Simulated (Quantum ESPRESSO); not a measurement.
# Band extrema and thermoelectric coefficients of NaTlCl2 (invented, CuAu-ordered zincblende type), part 2 of 8

How do electrons and holes move in NaTlCl2 (invented, CuAu-ordered zincblende type)? Find the band edges, their curvature and the transport coefficients against doping.

Quantum ESPRESSO 7.5; DFT LDA, scalar-relativistic, plane waves, GBRV ultrasoft pseudopotentials.

So far, gap on the ground-state mesh (eV): step 2 (a first look on a coarse mesh) 2.35.

## Step 3: Relaxing the structure

Band edges move by tens of meV for each per cent of volume, so cell and ions are relaxed before anything is read from the bands.

The input, relax.in:

```
&control
   calculation = 'vc-relax'
   prefix = 'x'
   outdir = './tmp'
   pseudo_dir = './pseudo'
   tprnfor = .true.
   tstress = .true.
   forc_conv_thr = 2.0d-05
   etot_conv_thr = 1.0d-07
   nstep = 40
/
&system
   ibrav = 0
   nat = 4
   ntyp = 3
   ecutwfc = 45.0
   ecutrho = 270.0
   occupations = 'fixed'
   nbnd = 20
/
&electrons
   conv_thr = 1.0d-11
   mixing_beta = 0.7
   electron_maxstep = 100
/
&ions
/
&cell
   press_conv_thr = 0.1
/
ATOMIC_SPECIES
 Na     22.9898  Na.upf
 Tl    204.3800  Tl.upf
 Cl     35.4500  Cl.upf
CELL_PARAMETERS angstrom
     4.712490000    0.000000000    0.000000000
     0.000000000    4.712490000    0.000000000
     0.000000000    0.000000000    6.664470000
ATOMIC_POSITIONS crystal
 Na     0.000000000   0.000000000   0.000000000
 Tl     0.500000000   0.500000000   0.500000000
 Cl     0.000000000   0.500000000   0.250000000
 Cl     0.500000000   0.000000000   0.750000000
K_POINTS automatic
 6 6 4 0 0 0
```

The run is started by

```sh
> OMP_NUM_THREADS=1 mpirun -n 4 pw.x -nk 4 -in relax.in > relax.out
```

The log of the run:

```text
[banner, memory and clock lines left out]
Program PWSCF v.7.5

     Message from routine setup:
     using ibrav=0 with symmetry is DISCOURAGED, use correct ibrav instead

     G-vector sticks info

     bravais-lattice index     =            0
     lattice parameter (alat)  =       8.9053  a.u.
     unit-cell volume          =     998.7645 (a.u.)^3
     number of atoms/cell      =            4
     number of atomic types    =            3
     number of electrons       =        36.00
     number of Kohn-Sham states=           20
     kinetic-energy cutoff     =      45.0000  Ry
     charge density cutoff     =     270.0000  Ry
     scf convergence threshold =      1.0E-11
     mixing beta               =       0.7000
     number of iterations used =            8  plain     mixing
     energy convergence thresh.=      1.0E-07
     force convergence thresh. =      2.0E-05
     press convergence thresh. =      1.0E-01
     Exchange-correlation=  SLA  PZ   NOGX NOGC
                           (   1   1   0   0   0   0   0)
     nstep                     =           40

     celldm(1)=   8.905315  celldm(2)=   0.000000  celldm(3)=   0.000000
     celldm(4)=   0.000000  celldm(5)=   0.000000  celldm(6)=   0.000000

     crystal axes: (cart. coord. in units of alat)
               a(1) = (   1.000000   0.000000   0.000000 )
               a(2) = (   0.000000   1.000000   0.000000 )
               a(3) = (   0.000000   0.000000   1.414214 )

     reciprocal axes: (cart. coord. in units 2 pi/alat)
               b(1) = (  1.000000  0.000000  0.000000 )
               b(2) = (  0.000000  1.000000  0.000000 )
               b(3) = (  0.000000  0.000000  0.707106 )

     PseudoPot. # 1 for Na read from file:
     ./pseudo/Na.upf
     Pseudo is Ultrasoft, Zval =  9.0
     Using radial grid of  819 points,  5 beta functions with:
                l(1) =   0
                l(2) =   0
                l(3) =   1
                l(4) =   1
                l(5) =   2
     Q(r) pseudized with  8 coefficients,  rinner =    1.250   1.250   1.250
                                                       1.250   1.250

     PseudoPot. # 2 for Tl read from file:
     ./pseudo/Tl.upf
     Pseudo is Ultrasoft + core correction, Zval = 13.0
     Using radial grid of  899 points,  6 beta functions with:
                l(1) =   0
                l(2) =   0
                l(3) =   1
                l(4) =   1
                l(5) =   2
                l(6) =   2
     Q(r) pseudized with  6 coefficients,  rinner =    1.100   1.100   1.100
                                                       1.100   1.100

     PseudoPot. # 3 for Cl read from file:
     ./pseudo/Cl.upf
     Pseudo is Ultrasoft + core correction, Zval =  7.0
     Using radial grid of  909 points,  6 beta functions with:
                l(1) =   0
                l(2) =   0
                l(3) =   1
                l(4) =   1
                l(5) =   2
[...]
Q(r) pseudized with  8 coefficients,  rinner =    1.300   1.300   1.300
                                                       1.300   1.300

     atomic species   valence    mass     pseudopotential
     Na                9.00    22.98980     Na( 1.00)
     Tl               13.00   204.38000     Tl( 1.00)
     Cl                7.00    35.45000     Cl( 1.00)

      8 Sym. Ops. (no inversion) found

   Cartesian axes

     site n.     atom                  positions (alat units)
         1        Na     tau(   1) = (   0.0000000   0.0000000   0.0000000  )
         2        Tl     tau(   2) = (   0.5000000   0.5000000   0.7071071  )
         3        Cl     tau(   3) = (   0.0000000   0.5000000   0.3535535  )
         4        Cl     tau(   4) = (   0.5000000   0.0000000   1.0606606  )

     number of k points=    30
                       cart. coord. in units 2pi/alat
        k(    1) = (   0.0000000   0.0000000   0.0000000), wk =   0.0138889
        k(    2) = (   0.0000000   0.0000000   0.1767766), wk =   0.0277778
        k(    3) = (   0.0000000   0.0000000  -0.3535532), wk =   0.0138889
        k(    4) = (   0.0000000   0.1666667   0.0000000), wk =   0.0555556
        k(    5) = (   0.0000000   0.1666667   0.1767766), wk =   0.1111111
        k(    6) = (   0.0000000   0.1666667  -0.3535532), wk =   0.0555556
        k(    7) = (   0.0000000   0.3333333   0.0000000), wk =   0.0555556
        k(    8) = (   0.0000000   0.3333333   0.1767766), wk =   0.1111111
        k(    9) = (   0.0000000   0.3333333  -0.3535532), wk =   0.0555556
        k(   10) = (   0.0000000  -0.5000000   0.0000000), wk =   0.0277778
        k(   11) = (   0.0000000  -0.5000000   0.1767766), wk =   0.0555556
        k(   12) = (   0.0000000  -0.5000000  -0.3535532), wk =   0.0277778
        k(   13) = (   0.1666667   0.1666667   0.0000000), wk =   0.0555556
        k(   14) = (   0.1666667   0.1666667   0.1767766), wk =   0.1111111
        k(   15) = (   0.1666667   0.1666667  -0.3535532), wk =   0.0555556
        k(   16) = (   0.1666667   0.3333333   0.0000000), wk =   0.1111111
[...]
Dense  grid:    74773 G-vectors     FFT dimensions: (  48,  48,  72)

     Smooth grid:    40621 G-vectors     FFT dimensions: (  40,  40,  54)

     Initial potential from superposition of free atoms

     starting charge      35.9910, renormalised to      36.0000

     negative rho (up, down):  7.814E-02 0.000E+00
     Starting wfcs are   22 randomized atomic wfcs

     per-process dynamical memory:    69.5 Mb

     Self-consistent Calculation

     iteration #  1     ecut=    45.00 Ry     beta= 0.70
     Davidson diagonalization with overlap
     ethr =  1.00E-02,  avg # of iterations =  2.0

     Threshold (ethr) on eigenvalues was too large:
     Diagonalizing with lowered threshold

     Davidson diagonalization with overlap
     ethr =  4.76E-04,  avg # of iterations =  2.5

     negative rho (up, down):  7.850E-02 0.000E+00

     total energy              =    -306.84208939 Ry
     estimated scf accuracy    <       0.15928145 Ry

     iteration #  2     ecut=    45.00 Ry     beta= 0.70
     Davidson diagonalization with overlap
     ethr =  4.42E-04,  avg # of iterations =  2.9

     negative rho (up, down):  7.718E-02 0.000E+00

     total energy              =    -306.89169172 Ry
     estimated scf accuracy    <       0.07468551 Ry

     iteration #  3     ecut=    45.00 Ry     beta= 0.70
     Davidson diagonalization with overlap
     ethr =  2.07E-04,  avg # of iterations =  2.0

     negative rho (up, down):  7.641E-02 0.000E+00

     total energy              =    -306.90590805 Ry
[...]
k(   25) = (   0.3452079  -0.5178119   0.0000000), wk =   0.0555556
        k(   26) = (   0.3452079  -0.5178119   0.1828290), wk =   0.1111111
        k(   27) = (   0.3452079  -0.5178119  -0.3656579), wk =   0.0555556
        k(   28) = (  -0.5178119  -0.5178119   0.0000000), wk =   0.0138889
        k(   29) = (  -0.5178119  -0.5178119   0.1828290), wk =   0.0277778
        k(   30) = (  -0.5178119  -0.5178119  -0.3656579), wk =   0.0138889

     Dense  grid:    67475 G-vectors     FFT dimensions: (  45,  45,  64)

     Smooth grid:    36629 G-vectors     FFT dimensions: (  40,  40,  54)

     Initial potential from superposition of free atoms

     starting charge      35.9910, renormalised to      36.0000

[...]
Starting wfcs are   22 randomized atomic wfcs

     per-process dynamical memory:    75.8 Mb

     Self-consistent Calculation

[...]
c_bands:  1 eigenvalues not converged
[...]
total energy              =    -306.92455092 Ry
[...]
iteration #  6     ecut=    45.00 Ry     beta= 0.70
     Davidson diagonalization with overlap
     ethr =  2.84E-08,  avg # of iterations =  3.5

[...]
total energy              =    -306.92455610 Ry
     estimated scf accuracy    <       0.00000085 Ry

     iteration #  7     ecut=    45.00 Ry     beta= 0.70
     Davidson diagonalization with overlap
     ethr =  2.35E-09,  avg # of iterations =  5.7

[...]
total energy              =    -306.92455688 Ry
     estimated scf accuracy    <       0.00000004 Ry

     iteration #  8     ecut=    45.00 Ry     beta= 0.70
     Davidson diagonalization with overlap
     ethr =  1.13E-10,  avg # of iterations =  4.3

     negative rho (up, down):  7.511E-02 0.000E+00

     total energy              =    -306.92455690 Ry
     estimated scf accuracy    <          3.5E-09 Ry

     iteration #  9     ecut=    45.00 Ry     beta= 0.70
     Davidson diagonalization with overlap
     ethr =  9.83E-12,  avg # of iterations =  4.6

     negative rho (up, down):  7.511E-02 0.000E+00

     total energy              =    -306.92455690 Ry
     estimated scf accuracy    <          2.8E-10 Ry

     iteration # 10     ecut=    45.00 Ry     beta= 0.70
     Davidson diagonalization with overlap
     ethr =  7.75E-13,  avg # of iterations =  5.1

     negative rho (up, down):  7.511E-02 0.000E+00

     total energy              =    -306.92455690 Ry
     estimated scf accuracy    <          9.9E-11 Ry

     iteration # 11     ecut=    45.00 Ry     beta= 0.70
     Davidson diagonalization with overlap
     ethr =  2.76E-13,  avg # of iterations =  2.3

     negative rho (up, down):  7.511E-02 0.000E+00

     total energy              =    -306.92455690 Ry
     estimated scf accuracy    <          1.2E-12 Ry

     iteration # 12     ecut=    45.00 Ry     beta= 0.70
     Davidson diagonalization with overlap
     ethr =  1.00E-13,  avg # of iterations =  1.7

     negative rho (up, down):  7.511E-02 0.000E+00

     total energy              =    -306.92455690 Ry
     estimated scf accuracy    <          5.5E-13 Ry

     iteration # 13     ecut=    45.00 Ry     beta= 0.70
     Davidson diagonalization with overlap
     ethr =  1.00E-13,  avg # of iterations =  1.0

     negative rho (up, down):  7.511E-02 0.000E+00

     End of self-consistent calculation

[...]
k = 0.0000 0.0000-0.3657 (  4586 PWs)   bands (ev):

[...]
k = 0.0000 0.1726-0.3657 (  4592 PWs)   bands (ev):

[...]
k = 0.0000 0.3452 0.0000 (  4594 PWs)   bands (ev):

[...]
k = 0.0000 0.3452 0.1828 (  4595 PWs)   bands (ev):

[...]
k = 0.0000 0.3452-0.3657 (  4596 PWs)   bands (ev):

[...]
k =-0.0000-0.5178 0.0000 (  4610 PWs)   bands (ev):

[...]
k =-0.0000-0.5178 0.1828 (  4592 PWs)   bands (ev):

[...]
k =-0.0000-0.5178-0.3657 (  4596 PWs)   bands (ev):

[...]
k = 0.1726 0.1726 0.0000 (  4561 PWs)   bands (ev):

[...]
k = 0.1726 0.1726 0.1828 (  4581 PWs)   bands (ev):

[...]
k = 0.1726 0.1726-0.3657 (  4598 PWs)   bands (ev):

[...]
k = 0.1726 0.3452 0.0000 (  4579 PWs)   bands (ev):

[...]
k = 0.1726 0.3452 0.1828 (  4593 PWs)   bands (ev):

[...]
k = 0.1726 0.3452-0.3657 (  4604 PWs)   bands (ev):

[...]
k = 0.1726-0.5178 0.0000 (  4604 PWs)   bands (ev):

[...]
k = 0.1726-0.5178 0.1828 (  4604 PWs)   bands (ev):

[...]
k = 0.1726-0.5178-0.3657 (  4596 PWs)   bands (ev):

[...]
k = 0.3452 0.3452 0.0000 (  4581 PWs)   bands (ev):

[...]
k = 0.3452 0.3452 0.1828 (  4594 PWs)   bands (ev):

[...]
-0.3940   1.2853   5.2292   5.4261

          k = 0.3452 0.3452-0.3657 (  4594 PWs)   bands (ev):

[...]
-0.3236   1.3450   5.5978   5.6010

          k = 0.3452-0.5178 0.0000 (  4604 PWs)   bands (ev):

[...]
-0.4760   1.2074   4.7881   5.1076

          k = 0.3452-0.5178 0.1828 (  4600 PWs)   bands (ev):

[...]
-0.4459   1.3184   5.0473   5.3620

          k = 0.3452-0.5178-0.3657 (  4572 PWs)   bands (ev):

   -48.0747 -20.6029 -20.5921 -20.5898 -12.0584 -12.0560  -8.0855  -8.0706
    -8.0270  -8.0005  -7.9982  -3.1852  -1.1190  -1.1018  -0.7197  -0.5694
    -0.4344   1.4302   5.3711   5.6673

          k =-0.5178-0.5178 0.0000 (  4544 PWs)   bands (ev):

   -48.0746 -20.6024 -20.5920 -20.5920 -12.0474 -12.0474  -8.0909  -8.0589
    -8.0171  -8.0014  -8.0014  -3.2808  -1.1136  -0.7149  -0.6396  -0.6396
    -0.4811   1.1246   4.7378   4.7378

          k =-0.5178-0.5178 0.1828 (  4576 PWs)   bands (ev):

   -48.0746 -20.6024 -20.5920 -20.5920 -12.0476 -12.0476  -8.0907  -8.0590
    -8.0162  -7.9994  -7.9994  -3.2241  -1.0796  -0.9626  -0.6844  -0.6844
    -0.5249   1.3625   5.0546   5.0546

          k =-0.5178-0.5178-0.3657 (  4536 PWs)   bands (ev):

   -48.0746 -20.6024 -20.5920 -20.5920 -12.0477 -12.0477  -8.0906  -8.0590
    -8.0152  -7.9973  -7.9973  -3.1603  -1.1803  -1.0396  -0.7276  -0.7276
    -0.5747   1.5640   5.4621   5.4621

     highest occupied, lowest unoccupied level (ev):     1.5640    4.4730

!    total energy              =    -306.92455690 Ry
     estimated scf accuracy    <          1.8E-14 Ry

     The total energy is the sum of the following terms:
     one-electron contribution =    -152.24493009 Ry
     hartree contribution      =      90.82411090 Ry
     xc contribution           =     -94.62368498 Ry
     ewald contribution        =    -150.88005274 Ry

     convergence has been achieved in  13 iterations

     negative rho (up, down):  7.511E-02 0.000E+00

     Forces acting on atoms (cartesian axes, Ry/au):

     atom    1 type  1   force =     0.00000000    0.00000000    0.00000000
     atom    2 type  2   force =     0.00000000    0.00000000    0.00000000
     atom    3 type  3   force =     0.00000000    0.00000000    0.00000207
     atom    4 type  3   force =     0.00000000    0.00000000   -0.00000207

     Total force =     0.000003     Total SCF correction =     0.000000

     Computing stress (Cartesian axis) and pressure

     negative rho (up, down):  7.511E-02 0.000E+00
          total   stress  (Ry/bohr**3)                   (kbar)     P=       -0.57
  -0.00000407   0.00000000   0.00000000           -0.60        0.00        0.00
   0.00000000  -0.00000407   0.00000000            0.00       -0.60        0.00
   0.00000000   0.00000000  -0.00000339            0.00        0.00       -0.50

     XML data file, charge density, pseudopotentials, collected wavefunctions
```

The job ended after 4.2 min (4 MPI ranks of Intel Xeon Platinum 8375C at 2.90GHz (Ice Lake), shared host; peak memory 0.2 GiB).

Relaxation path:

| step | energy less that of the first step (eV) | largest force (eV/Å) | volume (Å³) |
| --- | --- | --- | --- |
| 1 | 0.0000 | 0.6788 | 148.00 |
| 2 | -0.0204 | 0.6484 | 147.53 |
| 3 | -0.0496 | 0.6026 | 146.80 |
| 4 | -0.0902 | 0.5337 | 145.61 |
| 5 | -0.1433 | 0.4278 | 143.74 |
| 6 | -0.2041 | 0.2609 | 140.77 |
| 7 | -0.2458 | 0.0123 | 136.11 |
| 8 | -0.2467 | 0.0457 | 135.28 |
| 9 | -0.2473 | 0.0480 | 134.80 |
| 10 | -0.2482 | 0.0364 | 134.11 |
| 11 | -0.2487 | 0.0068 | 133.32 |
| 12 | -0.2487 | 0.0016 | 133.39 |
| 13 | -0.2488 | 0.0001 | 133.42 |
| 14 | -0.2488 | 0.0000 | 133.43 |
| 15 | -0.2455 | 0.0001 | 133.43 |

| conventional cell, symmetrised | before | after | change |
| --- | --- | --- | --- |
| a (Å) | 4.712 | 4.550 | -3.4 % |
| b (Å) | 4.712 | 4.550 | -3.4 % |
| c (Å) | 6.664 | 6.444 | -3.3 % |
| volume (Å³/atom) | 37.00 | 33.36 | -9.8 % |

The atoms that moved most (Å, as changes of fractional coordinates times the final cell):

| atom | dx | dy | dz | length |
| --- | --- | --- | --- | --- |
| Cl4 | 0.000 | 0.000 | 0.284 | 0.284 |
| Cl3 | 0.000 | 0.000 | -0.284 | 0.284 |

The relaxed structure:

```xyz
4
Lattice="4.5504 0.0000 0.0000 0.0000 4.5504 0.0000 0.0000 0.0000 6.4439" Properties=species:S:1:pos:R:3 pbc="T T T"
Na    0.0000    0.0000    0.0000
Tl    2.2752    2.2752    3.2219
Cl    0.0000    2.2752    1.3268
Cl    2.2752    0.0000    5.1171
```

This step gave:

| Quantity | Value |
| --- | --- |
| free energy | -4175.9213 eV |
| energy per atom | -1043.9803 eV |
| volume per atom | 33.36 Å³ |
| pressure | -0.05667 GPa |
| gap on the ground-state mesh | 2.909 eV |

The relaxation ends with a largest force of 5.3e-5 eV/Å.

[end of part 2 of 8]

[Launcher and loader lines and one remark on files are left out of these logs.]

[Logs are printed without paths, hosts, clocks, repeated set-up lines and the standing remarks that a program may print on its own settings, such as how far it seeks lower states.]

[Hosts, paths, dates, database ids (printed as entryN), source tags and the programs' standing remarks are cut or masked in the printed files.]
